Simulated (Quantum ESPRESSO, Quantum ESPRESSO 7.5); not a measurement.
# 1T-PtSSe, 1 layer, stepped through biaxial strain

Aim: how the results for 1T-PtSSe, 1 layer change with biaxial strain.

Calculated with Quantum ESPRESSO 7.5; plane-wave DFT, PBE, GBRV ultrasoft pseudopotentials.

## Step 1: Set-up

The cell holds 3 atoms: 1 Se, 1 Pt and 1 S. Cell: a = 3.660 Å, b = 3.660 Å, c = 17.122 Å, α = 90.0°, β = 90.0°, γ = 120.0°. It derives from PtSSe. Vacuum lies along c.

Set-up: Cell and atoms are first relaxed; each strained cell is then held and the atoms relax in it. A periodic run with 15 Å of vacuum in the starting cell and a dipole correction gives the vacuum levels, and bands follow along a path.

Members -2, -1, 0, 1 and 2 took the same steps and show in the table alone.

This sheet is a model structure: its symmetry is held, and its stability is not tested here.

## Step 2: Relaxing cell and ions of the reference

What the set-up leaves free in this member is relaxed.

File ref.relax.in:

```
&control
  prefix = 'ref.relax'
  outdir = './out'
  pseudo_dir = './pseudo'
  nstep = 80
  forc_conv_thr = 0.0004
  calculation = 'vc-relax'
  etot_conv_thr = 1e-06
/
&system
  ibrav = 0
  nat = 3
  ntyp = 3
  ecutwfc = 50
  ecutrho = 250
  occupations = 'smearing'
  smearing = 'fd'
  degauss = 0.004
/
&electrons
  conv_thr = 1e-09
  mixing_beta = 0.4
  electron_maxstep = 120
  mixing_mode = 'plain'
/
&ions
/
&cell
  cell_dofree = '2Dxy'
  press_conv_thr = 0.3
/
ATOMIC_SPECIES
  Se  78.9710  se_pbe_v1.uspp.F.UPF
  Pt  195.0840  pt_pbe_v1.4.uspp.F.UPF
  S   32.0600  s_pbe_v1.4.uspp.F.UPF
CELL_PARAMETERS angstrom
  3.66000000000000 0.00000000000000 0.00000000000000
  -1.83000000000000 3.16965297785105 0.00000000000000
  0.00000000000000 0.00000000000000 17.12240764687045
ATOMIC_POSITIONS crystal
  Se  0.666666666700 0.333333333300 0.438022511476
  Pt  0.000000000000 0.000000000000 0.509740255919
  S   0.333333333300 0.666666666700 0.561977488524
K_POINTS automatic
  12 12 1 0 0 0
```

Run with:

```bash
$ OMP_NUM_THREADS=1 mpirun -n 8 pw.x -nk 8 -in ref.relax.in > ref.relax.out
```

What it wrote:

```text
Program PWSCF v.7.5 starts
[citation notice left out]

     Parallel version (MPI & OpenMP), running on       8 processor cores
     Number of MPI processes:                 8
     Threads/MPI process:                     1

     MPI processes distributed on     1 nodes
[...]
Current dimensions of program PWSCF are:
     Max number of different atomic species (ntypx) = 10
     Max number of k-points (npk) =  40000
     Max angular momentum in pseudopotentials (lmaxx) =  4
     Message from routine setup:
     using ibrav=0 with symmetry is DISCOURAGED, use correct ibrav instead

     K-points division:     npool     =       8
     Subspace diagonalization in iterative solution of the eigenvalue problem:
     a serial algorithm will be used

     G-vector sticks info
     --------------------
     sticks:   dense  smooth     PW     G-vecs:    dense   smooth      PW
     Sum         823     661    199                89617    64033   10285

     Using Slab Decomposition

     bravais-lattice index     =            0
     lattice parameter (alat)  =       6.9164  a.u.
     unit-cell volume          =    1340.4612 (a.u.)^3
     number of atoms/cell      =            3
     number of atomic types    =            3
     number of electrons       =        28.00
     number of Kohn-Sham states=           18
     kinetic-energy cutoff     =      50.0000  Ry
     charge density cutoff     =     250.0000  Ry
     scf convergence threshold =      1.0E-09
     mixing beta               =       0.4000
     number of iterations used =            8  plain     mixing
     energy convergence thresh.=      1.0E-06
     force convergence thresh. =      4.0E-04
     press convergence thresh. =      3.0E-01
     Exchange-correlation=  SLA  PW   PBX  PBC
                           (   1   4   3   4   0   0   0)
     nstep                     =           80

     celldm(1)=   6.916398  celldm(2)=   0.000000  celldm(3)=   0.000000
     celldm(4)=   0.000000  celldm(5)=   0.000000  celldm(6)=   0.000000

     crystal axes: (cart. coord. in units of alat)
               a(1) = (   1.000000   0.000000   0.000000 )
               a(2) = (  -0.500000   0.866025   0.000000 )
               a(3) = (   0.000000   0.000000   4.678253 )

     reciprocal axes: (cart. coord. in units 2 pi/alat)
               b(1) = (  1.000000  0.577350 -0.000000 )
               b(2) = (  0.000000  1.154701  0.000000 )
               b(3) = (  0.000000 -0.000000  0.213755 )

     PseudoPot. # 1 for Se read from file:
     ./pseudo/se_pbe_v1.uspp.F.UPF
     Pseudo is Ultrasoft + core correction, Zval =  6.0
     Generated by new atomic code, or converted to UPF format
     Using radial grid of  877 points,  6 beta functions with:
                l(1) =   0
                l(2) =   0
                l(3) =   1
                l(4) =   1
                l(5) =   2
                l(6) =   2
     Q(r) pseudized with  8 coefficients,  rinner =    1.300   1.300   1.300
                                                       1.300   1.300

     PseudoPot. # 2 for Pt read from file:
     ./pseudo/pt_pbe_v1.4.uspp.F.UPF
     Pseudo is Ultrasoft + core correction, Zval = 16.0
     Generated by new atomic code, or converted to UPF format
     Using radial grid of  985 points,  6 beta functions with:
                l(1) =   0
                l(2) =   0
                l(3) =   1
                l(4) =   1
                l(5) =   2
                l(6) =   2
     Q(r) pseudized with  8 coefficients,  rinner =    1.300   1.300   1.300
                                                       1.300   1.300

     PseudoPot. # 3 for S  read from file:
     ./pseudo/s_pbe_v1.4.uspp.F.UPF
     Pseudo is Ultrasoft + core correction, Zval =  6.0
     Generated by new atomic code, or converted to UPF format
     Using radial grid of  907 points,  6 beta functions with:
                l(1) =   0
                l(2) =   0
                l(3) =   1
                l(4) =   1
                l(5) =   2
                l(6) =   2
     Q(r) pseudized with  8 coefficients,  rinner =    1.300   1.300   1.300
                                                       1.300   1.300

     atomic species   valence    mass     pseudopotential
     Se                6.00    78.97100     Se( 1.00)
     Pt               16.00   195.08400     Pt( 1.00)
     S                 6.00    32.06000     S ( 1.00)

      6 Sym. Ops. (no inversion) found

   Cartesian axes

     site n.     atom                  positions (alat units)
         1        Se     tau(   1) = (   0.5000000   0.2886751   2.0491803  )
         2        Pt     tau(   2) = (   0.0000000   0.0000000   2.3846941  )
         3        S      tau(   3) = (  -0.0000000   0.5773503   2.6290731  )

     number of k points=    19  Fermi-Dirac smearing, width (Ry)=  0.0040
                       cart. coord. in units 2pi/alat
        k(    1) = (   0.0000000   0.0000000   0.0000000), wk =   0.0138889
        k(    2) = (   0.0000000   0.0962250   0.0000000), wk =   0.0833333
        k(    3) = (   0.0000000   0.1924501   0.0000000), wk =   0.0833333
        k(    4) = (   0.0000000   0.2886751   0.0000000), wk =   0.0833333
        k(    5) = (   0.0000000   0.3849002   0.0000000), wk =   0.0833333
        k(    6) = (   0.0000000   0.4811252   0.0000000), wk =   0.0833333
        k(    7) = (   0.0000000  -0.5773503   0.0000000), wk =   0.0416667
        k(    8) = (   0.0833333   0.1443376   0.0000000), wk =   0.0833333
        k(    9) = (   0.0833333   0.2405626   0.0000000), wk =   0.1666667
        k(   10) = (   0.0833333   0.3367877   0.0000000), wk =   0.1666667
[...]
k(   19) = (   0.3333333   0.5773503   0.0000000), wk =   0.0277778

     Dense  grid:    89617 G-vectors     FFT dimensions: (  36,  36, 180)

     Smooth grid:    64033 G-vectors     FFT dimensions: (  32,  32, 150)

     Estimated max dynamical RAM per process >     116.52 MB

     Estimated total dynamical RAM >     778.97 MB

     Initial potential from superposition of free atoms

     starting charge      27.4999, renormalised to      28.0000

     negative rho (up, down):  1.890E-01 0.000E+00
     Starting wfcs are   20 randomized atomic wfcs

     total cpu time spent up to now is        1.7 secs

     per-process dynamical memory:    95.3 Mb

     Self-consistent Calculation

     iteration #  1     ecut=    50.00 Ry     beta= 0.40
     Davidson diagonalization with overlap
     ethr =  1.00E-02,  avg # of iterations =  5.3

     negative rho (up, down):  1.774E-01 0.000E+00

[...]
per-process dynamical memory:   109.0 Mb

     Self-consistent Calculation

     iteration #  1     ecut=    50.00 Ry     beta= 0.40
     Davidson diagonalization with overlap
     ethr =  1.00E-06,  avg # of iterations = 13.1

     negative rho (up, down):  1.729E-01 0.000E+00

     total cpu time spent up to now is       29.6 secs

     total energy              =    -278.47167414 Ry
     estimated scf accuracy    <       0.00341615 Ry

[...]
iteration # 10     ecut=    50.00 Ry     beta= 0.40
[...]
negative rho (up, down):  1.728E-01 0.000E+00

[...]
End of self-consistent calculation

[...]
the Fermi energy is    -0.6668 ev

!    total energy              =    -278.47274701 Ry
     estimated scf accuracy    <          5.5E-10 Ry
     smearing contrib. (-TS)   =      -0.00000007 Ry
     internal energy E=F+TS    =    -278.47274694 Ry

     The total energy is F=E-TS. E is the sum of the following terms:
     one-electron contribution =    -876.73903441 Ry
     hartree contribution      =     441.76067088 Ry
     xc contribution           =     -94.98252850 Ry
     ewald contribution        =     251.48814509 Ry

     convergence has been achieved in  10 iterations

     negative rho (up, down):  1.728E-01 0.000E+00

     Forces acting on atoms (cartesian axes, Ry/au):

     atom    1 type  1   force =     0.00000000    0.00000000   -0.02440048
     atom    2 type  2   force =     0.00000000    0.00000000    0.00122339
     atom    3 type  3   force =     0.00000000    0.00000000    0.02317709

     Total force =     0.033676     Total SCF correction =     0.000056

     Computing stress (Cartesian axis) and pressure

     negative rho (up, down):  1.728E-01 0.000E+00
          total   stress  (Ry/bohr**3)                   (kbar)     P=        4.02
   0.00000316   0.00000000  -0.00000000            0.47        0.00       -0.00
  -0.00000000   0.00000316  -0.00000000           -0.00        0.47       -0.00
  -0.00000000  -0.00000000   0.00007556           -0.00       -0.00       11.12

     Energy error            =      1.4E-02 Ry
     Gradient error          =      2.4E-02 Ry/Bohr
     Cell gradient error     =      4.7E-01 kbar

     number of scf cycles    =   3
     number of bfgs steps    =   2

     enthalpy           old  =    -278.4588521934 Ry
     enthalpy           new  =    -278.4727470131 Ry

     CASE: enthalpy          _new < enthalpy          _old

     new trust radius        =       0.0620957928 bohr
     new conv_thr            =       0.0000000006 Ry

     new unit-cell volume =   1391.62505 a.u.^3 (   206.21756 Ang^3 )
     density =      2.46495 g/cm^3

CELL_PARAMETERS (angstrom)
   3.729194943  -0.000000000   0.000000000
  -1.864597472   3.229577557   0.000000000
   0.000000000   0.000000000  17.122407647

ATOMIC_POSITIONS (crystal)
Se               0.6666666667        0.3333333333        0.4314383361
Pt               0.0000000000        0.0000000000        0.5053105291
S                0.3333333333        0.6666666667        0.5729913906

[...]
NEW-OLD atomic charge density approx. for the potential
     New effective cutoffs (rho, wfc):  249.11   49.95

     negative rho (up, down):  1.727E-01 0.000E+00

     total cpu time spent up to now is       39.6 secs

     per-process dynamical memory:   109.0 Mb

[...]
!    total energy              =    -278.47441306 Ry
[...]
Total force =     0.014072     Total SCF correction =     0.000042
[...]
number of bfgs steps    =   3
[...]
new trust radius        =       0.0277389369 bohr
[...]
!    total energy              =    -278.47487677 Ry
[...]
Total force =     0.006768     Total SCF correction =     0.000004
[...]
number of bfgs steps    =   4
[...]
new trust radius        =       0.0305128306 bohr
[...]
!    total energy              =    -278.47540161 Ry
[...]
Total force =     0.001538     Total SCF correction =     0.000008
[...]
number of bfgs steps    =   5
[...]
new trust radius        =       0.0457692458 bohr
[...]
!    total energy              =    -278.47611895 Ry
[...]
Total force =     0.007867     Total SCF correction =     0.000028
[...]
number of bfgs steps    =   6
[...]
new trust radius        =       0.0485521001 bohr
[...]
!    total energy              =    -278.47654006 Ry
[...]
Total force =     0.009168     Total SCF correction =     0.000029
[...]
number of bfgs steps    =   7
[...]
new trust radius        =       0.0213512553 bohr
[...]
!    total energy              =    -278.47667781 Ry
[...]
Total force =     0.005145     Total SCF correction =     0.000016
[...]
number of bfgs steps    =   8
[...]
new trust radius        =       0.0077284541 bohr
[...]
!    total energy              =    -278.47670799 Ry
[...]
Total force =     0.001278     Total SCF correction =     0.000037
[...]
number of bfgs steps    =   9
[...]
new trust radius        =       0.0023778340 bohr
[...]
Self-consistent Calculation

     iteration #  1     ecut=    50.00 Ry     beta= 0.40
     Davidson diagonalization with overlap
     ethr =  1.00E-06,  avg # of iterations =  3.0

     Threshold (ethr) on eigenvalues was too large:
     Diagonalizing with lowered threshold

     Davidson diagonalization with overlap
     ethr =  4.11E-09,  avg # of iterations =  3.9

     negative rho (up, down):  1.735E-01 0.000E+00

     total cpu time spent up to now is      112.6 secs

     total energy              =    -278.47670960 Ry
     estimated scf accuracy    <       0.00000108 Ry

[...]
iteration #  8     ecut=    50.00 Ry     beta= 0.40
[...]
negative rho (up, down):  1.735E-01 0.000E+00

[...]
End of self-consistent calculation

          k = 0.0000 0.0000 0.0000 (  8011 PWs)   bands (ev):

   -54.1035 -54.1035 -54.0202 -15.3317 -13.2995  -6.6105  -6.6105  -6.4033
    -4.1635  -4.1635  -2.4661  -1.8818  -1.4774  -1.4774   1.7192   1.7192
     3.4326   4.2325

          k = 0.0000 0.0963 0.0000 (  8021 PWs)   bands (ev):

   -54.1045 -54.1038 -54.0201 -15.2533 -13.3100  -6.6233  -6.5613  -6.3174
    -4.2781  -4.2254  -2.7046  -1.8667  -1.4578  -1.3814   1.2622   1.6051
     3.6352   4.3853

          k = 0.0000 0.1926 0.0000 (  7999 PWs)   bands (ev):

   -54.1071 -54.1044 -54.0197 -15.0284 -13.3395  -6.6150  -6.4294  -6.1013
    -4.6791  -4.3525  -3.1750  -1.7143  -1.4903  -1.3324   0.4762   1.3948
     4.0890   4.6912

          k = 0.0000 0.2888 0.0000 (  7973 PWs)   bands (ev):

   -54.1107 -54.1053 -54.0192 -14.6910 -13.3805  -6.5671  -6.2659  -5.8911
    -5.2311  -4.4175  -3.4496  -1.9096  -1.7313  -1.4836   0.1976   1.2978
     4.4553   4.7469

          k = 0.0000 0.3851 0.0000 (  8010 PWs)   bands (ev):

   -54.1143 -54.1063 -54.0187 -14.3096 -13.4185  -6.7678  -6.1452  -5.9414
    -5.1534  -4.2983  -3.5254  -2.6236  -2.1979  -1.8175   0.5668   1.3459
     3.9860   5.3530

          k = 0.0000 0.4814 0.0000 (  8032 PWs)   bands (ev):

   -54.1170 -54.1069 -54.0183 -13.9993 -13.4337  -7.2688  -6.0984  -5.6475
    -4.9363  -3.9608  -3.4499  -3.2684  -2.7745  -2.2934   1.0118   1.4331
     3.7514   5.3193

[...]
-54.1161 -54.1090 -54.0182 -13.8980 -13.4260  -7.0276
[key lines of the parts left out:]
total energy              =    -278.47670992 Ry
the Fermi energy is    -0.5236 ev
convergence has been achieved in   8 iterations
```

It took 2.5 min on 8 MPI ranks of Arm Neoverse V1, shared host; peak memory 1.1 GiB; 20 min of CPU time.

The steps of the relaxation:

```csv
step,energy less that of the first step (eV),largest force (eV/Å),volume (Å³)
1,0.0000,3.6029,198.64
2,-0.3984,2.0427,202.23
3,-0.5875,0.6274,205.50
4,-0.6102,0.2954,206.22
5,-0.6165,0.1359,205.85
6,-0.6236,0.0313,204.79
7,-0.6334,0.1639,202.28
8,-0.6391,0.1811,199.63
9,-0.6410,0.0952,198.47
10,-0.6414,0.0268,198.30
11,-0.6414,0.0046,198.40
12,-0.6414,0.0009,198.42
13,-0.6414,0.0009,198.42
```

```csv
cell as run,before,after,change
a (Å),3.660,3.658,-0.1 %
b (Å),3.660,3.658,-0.1 %
```

The atoms that moved most (Å, along periodic axes as changes of fractional coordinates times the final cell, across vacuum about the mean position):

```csv
atom,dx,dy,dz,length
S3,0.000,0.000,0.243,0.243
Se1,0.000,0.000,-0.176,0.176
Pt2,0.000,0.000,-0.068,0.068
```

Final coordinates:

```
CELL_PARAMETERS angstrom
3.65800 0.00000 0.00000
-1.82900 3.16792 0.00000
0.00000 0.00000 17.12241
ATOMIC_POSITIONS crystal
Se 0.66667 0.33333 0.42776
Pt 0.00000 0.00000 0.50579
S 0.33333 0.66667 0.57618
```

 The last row is no step: it is a fresh SCF in the final cell with a new plane-wave basis, +0 meV from the row before.

Read from the output:

* free energy: -3788.8686 eV
* Fermi energy: -0.5282 eV

(Part 1 of 7 ends here.)

[Logs are printed without paths, hosts, clocks, repeated set-up lines and the standing remarks that a program may print on its own settings, such as how far it seeks lower states.]

[Hosts, paths, dates, database ids (printed as entryN), source tags and the programs' standing remarks are cut or masked in the printed files.]

[Maps of the electrostatic potential energy from the unnamed code leave out the sawtooth potential of an applied field or a dipole correction, so their vacuum need not be flat; planar profiles and work functions include it.]
